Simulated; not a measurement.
```
Be2Si (model cell, started as cuprite): relaxing the cell for a phonon run
1.0
     4.92457    0.00000    0.00000
     0.00000    4.92457    0.00000
     0.00000    0.00000    4.92457
Si Be
2 4
Direct
  0.00000 0.00000 0.00000
  0.50000 0.50000 0.50000
  0.25000 0.25000 0.25000
  0.75000 0.75000 0.25000
  0.75000 0.25000 0.75000
  0.25000 0.75000 0.75000
# method: DFT PBEsol, scalar-relativistic, plane waves, PAW
# program: unnamed code
# settings of one run: cutoff 420 eV, 6×6×6 k-mesh, fixed occupations
# cost: 3 runs, 3.5 s in all on 8 threads of Arm Neoverse V2, shared host (the runs of this entry)
# notes: The structure was built from a prototype and need not be the compound’s stable phase. The starting cell was built on a prototype and not taken from a measurement, so the phase need not exist.
# space group after relaxation (within 0.01 Å): Pn-3m
# lattice constant a: 4.925 Å
# lattice constant b: 4.925 Å
# lattice constant c: 4.925 Å
# volume per atom: 19.9 Å³
# gap on the k-mesh: 0.321 eV
```

[Logs are printed without paths, hosts, clocks, repeated set-up lines and the standing remarks that a program may print on its own settings, such as how far it seeks lower states.]

[Hosts, paths, dates, database ids (printed as entryN), source tags and the programs' standing remarks are cut or masked in the printed files.]
